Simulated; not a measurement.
Entries from a set of simulations; values are calculated unless marked as measured.

```
SrBe3 (built on the sites of a database entry of Ca3Pb): from the cell to its ph
1.0
     4.18901    0.00000    0.00000
     0.00000    4.18901    0.00000
     0.00000    0.00000    4.18901
Be Sr
3 1
Direct
  0.00000 0.50000 0.50000
  0.50000 0.50000 0.00000
  0.50000 0.00000 0.50000
  0.00000 0.00000 0.00000
# method: DFT PBEsol, scalar-relativistic, plane waves, norm-conserving pseudopotentials
# program: unnamed code
# settings of one run: cutoff 1197.3 eV, 10×10×10 k-mesh, 2×2×2 q-mesh, Methfessel-Paxton occupations, smearing width 0.15 eV
# cost: 2 runs, 5.5 min in all on 4 threads of Arm Neoverse V2, shared host (the runs of this entry)
# notes: The structure was built from a prototype and need not be the compound’s stable phase. The program’s warnings: eigensolver not converged and vibrations at or below zero. With no gap, or one that is small against the smearing, the frequencies hang on the k mesh and the smearing, most of all near Kohn anomalies. A phonon run warned that its eigensolver left some bands unconverged in a pass. The starting cell was built on a prototype and not taken from a measurement, so the phase need not exist. The q mesh stands for a supercell only 8.4 Å across, so branches between the solved wavevectors are rough. [rest of the remark cut]
# space group (within 0.01 Å): Pm-3m
# volume per atom: 18.4 Å³
# electronic character: no gap on this mesh
# highest optical mode at the zone centre (no LO-TO term): 328 cm⁻¹
# lowest optical zone-centre mode: -311 cm⁻¹
# lowest mode on the q mesh (acoustic modes at Γ apart): -360 cm⁻¹
# highest frequency on the path or at a solved wavevector: 392 cm⁻¹
# imaginary modes on the 2×2×2 q mesh: yes
```

[Logs are printed without paths, hosts, clocks, repeated set-up lines and the standing remarks that a program may print on its own settings, such as how far it seeks lower states.]

[Hosts, paths, dates, database ids (printed as entryN), source tags and the programs' standing remarks are cut or masked in the printed files.]
